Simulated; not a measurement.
## Simulated STM of W(111)

Aim: Tersoff-Hamann images and vacuum spectra of W(111).

Calculated with an electronic-structure code; plane-wave DFT, r2SCAN, built-in PAW, in the first sound run; inputs show where later runs differ.

**1. The structure**

The cell holds 10 atoms: 10 W. Its edges and angles: a = 4.469 Å, b = 4.469 Å, c = 25.210 Å, α = 90.0°, β = 90.0°, γ = 120.0°. Vacuum lies along c.

**2. Relaxing the slab**

The structure is relaxed first, because levels and dipoles at a surface follow the positions of the outer atoms.

Contents of input.yaml:

```yaml
crystal:
  lattice:
    - [4.46891486, 0.0, 0.0]
    - [-2.23445743, 3.87019379, 0.0]
    - [0.0, 0.0, 25.2099208279]
  atoms:
    - { symbol: W, position: [0.0, 0.0, 0.3371688494] }
    - { symbol: W, position: [0.66666667, 0.33333333, 0.3733535496] }
    - { symbol: W, position: [0.33333333, 0.66666667, 0.4095382497] }
    - { symbol: W, position: [0.0, 0.0, 0.4457229498] }
    - { symbol: W, position: [0.66666667, 0.33333333, 0.4819076499] }
    - { symbol: W, position: [0.33333333, 0.66666667, 0.5180923501] }
    - { symbol: W, position: [0.0, 0.0, 0.5542770502] }
    - { symbol: W, position: [0.66666667, 0.33333333, 0.5904617503] }
    - { symbol: W, position: [0.33333333, 0.66666667, 0.6266464504] }
    - { symbol: W, position: [0.0, 0.0, 0.6628311506] }
kpoints:
  mp_grid: { grid: [7, 7, 1] }
hamiltonian:
  xc: r2scan
scf:
  occupations: { method: fermi_dirac, width: 0.1 }
  convergence: { dr2_threshold: 1.0e-08 }
efield:
  axis: 3
  dipole_correction: true
  ramp_position: 0.97
  ramp_width: 0.06
relax:
  f_tol: 0.015
  max_steps: 90
  constraints: [{ sites: [0, 1, 2] }]
output:
  write_potential: true
  write_density: true
  volumetric_format: npy
```

The run is started by

```bash
dft run input.yaml --threads 4 --pin off --max-ram 6144MiB --backend cpu --events-out ev --progress --plain --runs-dir out
```

Numbers of over 12 decimals in the logs are rounded to 6 here.

The log of the run:

```text
Engine: dft, x86_64-unknown-linux-gnu
Pseudopotentials: kind: paw
Pseudopotential: W, paw, valence charge 14, recommended cutoff 500 eV (meta_gga), W.paw
Functional definition: r2SCAN
  parameter k0 = 0.174
  parameter k1 = 0.065
  parameter a1 = 4.9479
  exchange = r2scan_x(k0 = k0, k1 = k1, a1 = a1)
  correlation = r2scan_c
Crystal: 10 atoms, lattice volume = 436.020 Å³
Basis set: ecut = 500 eV, 11065 PW (Γ), exchange–correlation on 144×144×768 points (64 copies of the dense FFT grid, shifted against one another)
Bands: 84, of which v1, the nominal top of the filled ones, is band 70 counted from 1 (69 counted from 0)
Symmetry: 6 space group operations
k-points: 8 of 49 (time reversal used)
Non-local potential: W, projectors of the file, l = 0: 3, l = 1: 2, l = 2: 2, l = 3: 1
PAW form: soft (Blöchl's): semilocal exchange-correlation on the pseudo side does not see the compensation charge
PAW frozen core: W, regenerated for the run's functional (the file was generated under x = pbe(κ = 0.804, μ = 0.219515), c = pbe(β = 0.066725))
PAW one-centre angular grid: W, 590 points (default); XC on 160 Gauss nodes
Initial density: superposition of atomic densities (neutral atoms: chi_scale 0, normalization atom), corrected by the library's trained network
Initial wavefunctions: pseudopotential atomic-orbital guess
Functional: x = r2scan, c = r2scan; τ floored in thin density (d = 2e-4 eV/Å³)
SCF iter   1: F=—  HF=-103963.583736 eV  |F-HF|=—  |Δ(HF+E_count)|=         —  Δρ=6.85e-3  dr2=1.42e0  dr2_τ=4.81e-1  ethr=1.77e-3  p=0.000 e·Å  D=1.96e-13 V/Å  ΔV_dip=-0.00 eV  dr2_dipole=3.96e-7  V_vac-E_F(+/−)=4.39/4.39 eV  ⟨swp⟩=9.8  Hψ=3371  notcnv=0
efield: sawtooth ramp at fractional position 0.9700 (set: `efield.ramp_position`, or a place that a band, a saddle search or an elastic batch's reference lends), width 0.0600; the density the first Hamiltonian is built on has a dipole p = 0.000 e·Å; the dipole correction subtracts the counter field D = 1.96e-13 V/Å, which shifts the + side's vacuum level by -0.00 eV against the − side's; the planar-averaged density in the ramp window peaks in size at 4.5e-5 e/Å³
preconditioner: auto → LDOS  [metal: Δε(μ)=0.012 eV  Ē_g=4.667 eV  σ=0.100 eV  W_gap=0.03  n_scr=96 (ndim 8)  ℏωp=13.8 eV  f_vac=0.547  D(μ)=9.37/eV (n_scr^D=68)  β→1.0]
SCF iter   2: F=—  HF=-103963.700805 eV  |F-HF|=—  |Δ(HF+E_count)|=   1.17e-1  Δρ=3.16e-3  dr2=1.11e-1  dr2_τ=1.81e-2  ethr=1.02e-3  p=-0.000 e·Å  D=-2.45e-6 V/Å  ΔV_dip=0.00 eV  dr2_dipole=7.41e-10  V_vac-E_F(+/−)=4.02/4.02 eV  ⟨swp⟩=3.2  Hψ=972  notcnv=0
SCF iter   3: F=—  HF=-103963.698457 eV  |F-HF|=—  |Δ(HF+E_count)|=   2.35e-3  Δρ=1.06e-3  dr2=1.90e-2  dr2_τ=2.30e-3  ethr=7.95e-5  p=-0.000 e·Å  D=-5.63e-6 V/Å  ΔV_dip=0.00 eV  dr2_dipole=9.22e-9  V_vac-E_F(+/−)=4.06/4.06 eV  ⟨swp⟩=2.2  Hψ=1022  notcnv=0
SCF iter   4: F=—  HF=-103963.697727 eV  |F-HF|=—  |Δ(HF+E_count)|=   7.30e-4  Δρ=3.16e-4  dr2=1.20e-3  dr2_τ=1.95e-4  ethr=1.36e-5  p=-0.000 e·Å  D=-3.11e-6 V/Å  ΔV_dip=0.00 eV  dr2_dipole=3.12e-12  V_vac-E_F(+/−)=4.04/4.04 eV  ⟨swp⟩=2.1  Hψ=919  notcnv=0
SCF iter   5: F=—  HF=-103963.697750 eV  |F-HF|=—  |Δ(HF+E_count)|=   2.31e-5  Δρ=1.08e-4  dr2=8.20e-5  dr2_τ=1.47e-5  ethr=8.58e-7  p=-0.000 e·Å  D=-2.30e-6 V/Å  ΔV_dip=0.00 eV  dr2_dipole=1.93e-11  V_vac-E_F(+/−)=4.03/4.03 eV  ⟨swp⟩=3.2  Hψ=1200  notcnv=0
SCF iter   6: F=—  HF=-103963.697776 eV  |F-HF|=—  |Δ(HF+E_count)|=   2.57e-5  Δρ=6.08e-5  dr2=5.44e-5  dr2_τ=4.16e-6  ethr=5.86e-8  p=-0.000 e·Å  D=-1.40e-6 V/Å  ΔV_dip=0.00 eV  dr2_dipole=3.52e-12  V_vac-E_F(+/−)=4.02/4.02 eV  ⟨swp⟩=3.2  Hψ=1318  notcnv=0
SCF iter   7: F=—  HF=-103963.697778 eV  |F-HF|=—  |Δ(HF+E_count)|=   2.53e-6  Δρ=2.31e-5  dr2=4.26e-6  dr2_τ=9.05e-7  ethr=3.88e-8  p=-0.000 e·Å  D=-7.68e-7 V/Å  ΔV_dip=0.00 eV  dr2_dipole=3.21e-12  V_vac-E_F(+/−)=4.02/4.02 eV  ⟨swp⟩=2.0  Hψ=866  notcnv=0
SCF iter   8: F=—  HF=-103963.697837 eV  |F-HF|=—  |Δ(HF+E_count)|=   5.86e-5  Δρ=9.06e-6  dr2=8.03e-7  dr2_τ=8.79e-8  ethr=3.04e-9  p=-0.000 e·Å  D=-3.20e-7 V/Å  ΔV_dip=0.00 eV  dr2_dipole=4.82e-13  V_vac-E_F(+/−)=4.02/4.02 eV  ⟨swp⟩=2.4  Hψ=955  notcnv=0
SCF iter   9: F=—  HF=-103963.697837 eV  |F-HF|=—  |Δ(HF+E_count)|=   1.31e-7  Δρ=2.45e-6  dr2=4.55e-8  dr2_τ=7.02e-9  ethr=5.73e-10  p=-0.000 e·Å  D=-1.03e-7 V/Å  ΔV_dip=0.00 eV  dr2_dipole=1.53e-14  V_vac-E_F(+/−)=4.02/4.02 eV  ⟨swp⟩=2.4  Hψ=983  notcnv=0
SCF iter  10: F=-103963.697837 eV  HF=-103963.697837 eV  |F-HF|=7.70e-9  |Δ(HF+E_count)|=   4.21e-8  Δρ=9.62e-7  dr2=7.70e-9  dr2_τ=3.42e-10  ethr=7.14e-12  p=-0.000 e·Å  D=-4.75e-8 V/Å  ΔV_dip=0.00 eV  dr2_dipole=3.56e-15  V_vac-E_F(+/−)=4.02/4.02 eV  ⟨swp⟩=12.5  Hψ=5293  notcnv=0
SCF 1 converged in 10 iterations: F = -103963.697837 eV  dr2 = 7.70e-9
  greatest PAW one-centre occupation: 0.999 electrons in one spin orbital (limit 2), on the W atom at site 0 (counted from 0), in its partial waves of l = 0
relax step   1: F+E_penalty+E_count = -103963.69783700 eV  Δ(F+E_penalty+E_count) = +0.000e0 eV  max|allowed force component| = 2.537e0 eV/Å  Δτ_max = 0.0000 Å  (10 SCF iters, accepted)
Initial density: handed on by an earlier stage of this run
Initial wavefunctions: those handed on with the density
iter 1 solved again at ethr=6.08e-4 eV; its pass at ethr=3.10e-3 eV (dr2=8.51e-1 eV) is discarded
SCF iter   1: F=—  HF=-103962.960535 eV  |F-HF|=—  |Δ(HF+E_count)|=         —  Δρ=1.13e-2  dr2=8.67e-1  dr2_τ=7.46e0  ethr=6.08e-4  p=-0.000 e·Å  D=-6.38e-8 V/Å  ΔV_dip=0.00 eV  dr2_dipole=9.39e-3  V_vac-E_F(+/−)=4.01/4.01 eV  ⟨swp⟩=2.0  Hψ=2635  notcnv=0
efield: sawtooth ramp at fractional position 0.9700 (set: `efield.ramp_position`, or a place that a band, a saddle search or an elastic batch's reference lends), width 0.0600; the density the first Hamiltonian is built on has a dipole p = -0.000 e·Å; the dipole correction subtracts the counter field D = -6.38e-8 V/Å, which shifts the + side's vacuum level by +0.00 eV against the − side's; the planar-averaged density in the ramp window peaks in size at 2.0e-7 e/Å³
preconditioner: auto → LDOS  [metal: Δε(μ)=0.031 eV  Ē_g=4.757 eV  σ=0.100 eV  W_gap=0.08  n_scr=96 (ndim 8)  ℏωp=13.8 eV  f_vac=0.554  D(μ)=8.38/eV (n_scr^D=56)  β→1.0]
SCF iter   2: F=—  HF=-103964.288493 eV  |F-HF|=—  |Δ(HF+E_count)|=    1.33e0  Δρ=8.32e-3  dr2=9.34e-1  dr2_τ=5.48e-2  ethr=6.08e-4  p=0.010 e·Å  D=3.95e-3 V/Å  ΔV_dip=-0.10 eV  dr2_dipole=3.87e-2  V_vac-E_F(+/−)=3.95/4.05 eV  ⟨swp⟩=3.5  Hψ=1597  notcnv=0
[...]
preconditioner: auto → LDOS  [metal: Δε(μ)=0.051 eV  Ē_g=4.791 eV  σ=0.100 eV  W_gap=0.13  n_scr=96 (ndim 8)  ℏωp=13.8 eV  f_vac=0.555  D(μ)=7.08/eV (n_scr^D=42)  β→1.0]
SCF iter   2: F=—  HF=-103964.233117 eV  |F-HF|=—  |Δ(HF+E_count)|=   4.40e-4  Δρ=6.93e-5  dr2=6.65e-5  dr2_τ=5.42e-6  ethr=6.67e-8  p=-0.019 e·Å  D=-7.79e-3 V/Å  ΔV_dip=0.20 eV  dr2_dipole=6.34e-8  V_vac-E_F(+/−)=4.21/4.02 eV  ⟨swp⟩=3.0  Hψ=1431  notcnv=0
SCF iter   3: F=—  HF=-103964.233105 eV  |F-HF|=—  |Δ(HF+E_count)|=   1.18e-5  Δρ=2.57e-5  dr2=6.53e-6  dr2_τ=6.00e-7  ethr=4.75e-8  p=-0.019 e·Å  D=-7.84e-3 V/Å  ΔV_dip=0.20 eV  dr2_dipole=7.38e-7  V_vac-E_F(+/−)=4.21/4.02 eV  ⟨swp⟩=2.0  Hψ=916  notcnv=0
SCF iter   4: F=—  HF=-103964.233164 eV  |F-HF|=—  |Δ(HF+E_count)|=   5.92e-5  Δρ=1.04e-5  dr2=1.03e-6  dr2_τ=1.82e-7  ethr=4.67e-9  p=-0.019 e·Å  D=-7.85e-3 V/Å  ΔV_dip=0.20 eV  dr2_dipole=1.06e-8  V_vac-E_F(+/−)=4.21/4.02 eV  ⟨swp⟩=2.9  Hψ=1073  notcnv=0
SCF iter   5: F=—  HF=-103964.233164 eV  |F-HF|=—  |Δ(HF+E_count)|=   4.65e-8  Δρ=2.78e-6  dr2=5.45e-8  dr2_τ=1.74e-8  ethr=7.39e-10  p=-0.019 e·Å  D=-7.86e-3 V/Å  ΔV_dip=0.20 eV  dr2_dipole=1.42e-9  V_vac-E_F(+/−)=4.21/4.02 eV  ⟨swp⟩=2.6  Hψ=993  notcnv=0
SCF iter   6: F=-103964.233164 eV  HF=-103964.233164 eV  |F-HF|=1.35e-9  |Δ(HF+E_count)|=   1.04e-8  Δρ=1.20e-6  dr2=9.81e-9  dr2_τ=1.33e-9  ethr=7.14e-12  p=-0.019 e·Å  D=-7.86e-3 V/Å  ΔV_dip=0.20 eV  dr2_dipole=5.14e-10  V_vac-E_F(+/−)=4.21/4.02 eV  ⟨swp⟩=12.2  Hψ=5444  notcnv=0
SCF 7 converged in 6 iterations: F = -103964.233164 eV  dr2 = 9.81e-9
relax step   7: F+E_penalty+E_count = -103964.23316403 eV  Δ(F+E_penalty+E_count) = -7.542e-5 eV  max|allowed force component| = 6.154e-3 eV/Å  Δτ_max = 0.0016 Å  (6 SCF iters, accepted)
NSCF: frozen V_eff on 8 k-points
the band table was solved once a step of the walk had ended and its energy, with any forces and stress, was formed, with the checks that follow a solve (3185 applications of the Hamiltonian). They found nothing against the state; the energy, forces and stress were not computed again (output.eigenvalues in the input reference)
iter 1 solved again at ethr=7.05e-12 eV; its pass at ethr=3.10e-3 eV (dr2=9.86e-9 eV) is discarded
SCF iter   1: F=—  HF=-103964.233164 eV  |F-HF|=—  |Δ(HF+E_count)|=         —  Δρ=1.20e-6  dr2=9.81e-9  dr2_τ=1.33e-9  ethr=7.05e-12  p=-0.019 e·Å  D=-7.86e-3 V/Å  ΔV_dip=0.20 eV  dr2_dipole=5.15e-10  V_vac-E_F(+/−)=4.21/4.02 eV  ⟨swp⟩=1.0  Hψ=2797  notcnv=0
efield: sawtooth ramp at fractional position 0.9700 (kept from the solve that this one continues, or follows in the run), width 0.0600; the density the first Hamiltonian is built on has a dipole p = -0.019 e·Å; the dipole correction subtracts the counter field D = -7.86e-3 V/Å, which shifts the + side's vacuum level by +0.20 eV against the − side's; the planar-averaged density in the ramp window peaks in size at 1.1e-6 e/Å³
preconditioner: auto → LDOS  [metal: Δε(μ)=0.051 eV  Ē_g=4.790 eV  σ=0.100 eV  W_gap=0.13  n_scr=96 (ndim 8)  ℏωp=13.8 eV  f_vac=0.555  D(μ)=7.08/eV (n_scr^D=42)  β→1.0]
SCF iter   2: F=—  HF=-103964.233164 eV  |F-HF|=—  |Δ(HF+E_count)|=   8.27e-9  Δρ=9.91e-7  dr2=1.16e-8  dr2_τ=1.22e-9  ethr=7.01e-12  p=-0.019 e·Å  D=-7.86e-3 V/Å  ΔV_dip=0.20 eV  dr2_dipole=1.27e-10  V_vac-E_F(+/−)=4.21/4.02 eV  ⟨swp⟩=11.2  Hψ=4893  notcnv=0
SCF iter   3: F=-103964.233164 eV  HF=-103964.233164 eV  |F-HF|=5.82e-10  |Δ(HF+E_count)|=  6.69e-10  Δρ=3.75e-7  dr2=1.59e-9  dr2_τ=1.70e-10  ethr=7.01e-12  p=-0.019 e·Å  D=-7.86e-3 V/Å  ΔV_dip=0.20 eV  dr2_dipole=2.04e-11  V_vac-E_F(+/−)=4.21/4.02 eV  ⟨swp⟩=8.9  Hψ=4669  notcnv=0
SCF 8 converged in 3 iterations: F = -103964.233164 eV  dr2 = 1.59e-9
NSCF: frozen V_eff on 8 k-points
the band table was solved once a step of the walk had ended and its energy, with any forces and stress, was formed, with the checks that follow a solve (3123 applications of the Hamiltonian). They found nothing against the state; the energy, forces and stress were not computed again (output.eigenvalues in the input reference)
WARN: The output density's exchange-correlation potential varies sharply where the density is thin. Do not read a vacuum level from v_tot or v_xc, or from such a field of the output density. On a cell that repeats whose density bears no net charge and no dipole along the vacuum's axis use v_es (v_loc + v_h of the components); under efield.dipole_correction with no amplitude use v_es + v_field, which holds any externa [...]
SCF converged after 3 iterations
Free energy (F): -103964.233164 eV
Harris-Foulkes:  -103964.233164 eV  (|F-HF|=5.82e-10)
Internal energy: -103964.000057 eV  (E = F + TS)
E sigma→0 (E₀):  -103964.116610 eV
Entropy (-TS):   -0.233107 eV (-23.311 meV/atom)
Fermi energy:    5.557709 eV
Dipole field:    D = -0.007855 V/Å  (p = -0.018929 e·Å, saw-weighted, corrected)
Work function:   Φ+ = 4.2144 eV   Φ− = 4.0164 eV
Levels:          The Fermi level and band energies are counted from a zero that moves with the ramp; work functions are not
--- Per-component energies (eV) ---
  E_band       = -3289.705273
  E_kinetic    = 4493.148816
  E_local      = -183655.407634  (includes V_loc(G=0)·N_el)
  E_nonlocal   = 21.269640
  E_hartree    = 89817.449624
  E_xc         = -2479.726883
  E_vxc        = -2584.980238  (∫ρ·V_xc dr)
  E_paw        = -85932.866715  (= ΣΔE_a)
  E_vpaw       = -1333.085520  (= ΣTr[D̂ρ^β])
  E_aug_tail   = -0.000507  (compensation charges beyond the density's cutoff)
  E_vtau       = 134.494427  (kinetic-family band-sum trace: ∫τ·v_τ [+ j·A + Jᵃ·Aᵃ] dr)
  E_efield     = 0.000074  (sawtooth field / dipole correction)
  E_vefield    = -0.050161  (∫n·V_field dr)
  E_ewald      = 73778.013016
  E_core_change = -5.879488  (= ΣΔE_core)
  E_smearing   = -0.233107  (= −TS)
  E_closure    = 0.000000  (closes the sum)
  Σ components = -103964.233164   (vs F -103964.233164, Δ=0.00e0)
--- Forces (eV/Å), atoms counted from 1 ---
  atom   1  W      0.00000000     0.00000000     2.40798884
  atom   2  W     -0.00000000     0.00000000    -0.45213700
  atom   3  W     -0.00000000    -0.00000000    -1.95289117
  atom   4  W      0.00000000     0.00000000    -0.00236759
  atom   5  W     -0.00000000    -0.00000000     0.00182232
  atom   6  W      0.00000000    -0.00000000    -0.00612445
  atom   7  W     -0.00000000     0.00000000     0.00225033
  atom   8  W      0.00000000    -0.00000000    -0.00049028
  atom   9  W      0.00000000    -0.00000000    -0.00113224
  atom  10  W      0.00000000     0.00000000     0.00307516
  max |Σ_I F_I| component: 6.11e-6 eV/Å
--- Band table (eV; the first three rows and the last of 8) ---
  k-point 0: bands = [... 66 lower, 4.2658, 4.4709, 4.4709, 4.9850, 5.7999, 6.5041, 7.3600, 7.3600, ... 10 higher]
  k-point 1: bands = [... 66 lower, 4.5274, 4.5841, 4.8485, 5.1889, 5.8788, 6.5828, 6.9844, 7.0852, ... 10 higher]
  k-point 2: bands = [... 66 lower, 4.9839, 4.9848, 5.1567, 5.6017, 5.7885, 6.0857, 6.4438, 6.7596, ... 10 higher]
  k-point 7: bands = [... 66 lower, 4.5760, 4.7828, 5.0052, 5.1621, 5.3089, 5.9115, 6.1291, 6.4771, ... 10 higher]
--- Relaxed structure (7 steps of the walk, 7 accepted, 0 SCFs on fresh bases) ---
  F+E_penalty+E_count = -103964.23316403 eV   max|allowed force component| = 6.154e-3 eV/Å
  atoms:
    - { symbol: W, position: [0.0, 0.0, 0.3371688494] }
    - { symbol: W, position: [0.666667, 0.333333, 0.3733535496] }
    - { symbol: W, position: [0.333333, 0.666667, 0.409538] }
    - { symbol: W, position: [-3.2173511998387708e-18, -9.192431999539352e-19, 0.441910] }
    - { symbol: W, position: [0.666667, 0.333333, 0.479522] }
    - { symbol: W, position: [0.333333, 0.666667, 0.518450] }
    - { symbol: W, position: [-1.6731092115496147e-18, -4.780312032998915e-19, 0.552294] }
    - { symbol: W, position: [0.666667, 0.333333, 0.595345] }
    - { symbol: W, position: [0.333333, 0.666667, 0.622874] }
    - { symbol: W, position: [-9.645289651193029e-18, -2.755797043198011e-18, 0.651399] }
```

It took 1.8 min on 4 threads of Intel Xeon Platinum 8488C (Sapphire Rapids), shared host; peak memory 2 GiB.

Relaxation path:

| step | energy less that of the first step (eV) | largest force component (eV/Å) |
| --- | --- | --- |
| 1 | 0.0000 | 2.5373 |
| 2 | -0.4355 | 0.9769 |
| 3 | -0.5166 | 0.2730 |
| 4 | -0.5349 | 0.0691 |
| 5 | -0.5351 | 0.0675 |
| 6 | -0.5353 | 0.0329 |
| 7 | -0.5353 | 0.0062 |

The run keeps the 6 symmetry operations that it works with, so distortions that break them were not tested.

The atoms that moved most (Å):

| atom | dx | dy | dz | length |
| --- | --- | --- | --- | --- |
| W10 | 0.000 | 0.000 | -0.288 | 0.288 |
| W8 | 0.000 | 0.000 | 0.123 | 0.123 |
| W4 | 0.000 | 0.000 | -0.096 | 0.096 |
| W9 | 0.000 | 0.000 | -0.095 | 0.095 |
| W5 | 0.000 | 0.000 | -0.060 | 0.060 |
| W7 | 0.000 | 0.000 | -0.050 | 0.050 |
| W6 | 0.000 | 0.000 | 0.009 | 0.009 |

Final coordinates:

```cif
data_structure
_symmetry_space_group_name_H-M 'P 1'
_symmetry_Int_Tables_number 1
_cell_length_a 4.4689
_cell_length_b 4.4689
_cell_length_c 25.2099
_cell_angle_alpha 90.000
_cell_angle_beta 90.000
_cell_angle_gamma 120.000
_cell_volume 436.02
loop_
_atom_site_label
_atom_site_type_symbol
_atom_site_fract_x
_atom_site_fract_y
_atom_site_fract_z
_atom_site_occupancy
W1 W 0.00000 0.00000 0.33717 1
W2 W 0.66667 0.33333 0.37335 1
W3 W 0.33333 0.66667 0.40954 1
W4 W 0.00000 0.00000 0.44191 1
W5 W 0.66667 0.33333 0.47952 1
W6 W 0.33333 0.66667 0.51845 1
W7 W 0.00000 0.00000 0.55229 1
W8 W 0.66667 0.33333 0.59534 1
W9 W 0.33333 0.66667 0.62287 1
W10 W 0.00000 0.00000 0.65140 1
```

This step gave:

```yaml
energy_at_zero_smearing: -103964.1166 eV
work_function_upper_face: 4.214 eV
work_function_lower_face: 4.016 eV
dipole_along_the_normal: -0.01893 e·Å
step_between_the_vacuum_levels: 0.1980 eV
```

The relaxation took 7 steps and lowered the energy by 0.54 eV; the largest force on the free atoms ends at 0.0062 eV/Å.

The work function of the upper face is 4.21 eV.

[end of part 1 of 3]

[Logs are printed without paths, hosts, clocks, repeated set-up lines and the standing remarks that a program may print on its own settings, such as how far it seeks lower states.]

[Hosts, paths, dates, database ids (printed as entryN), source tags and the programs' standing remarks are cut or masked in the printed files.]
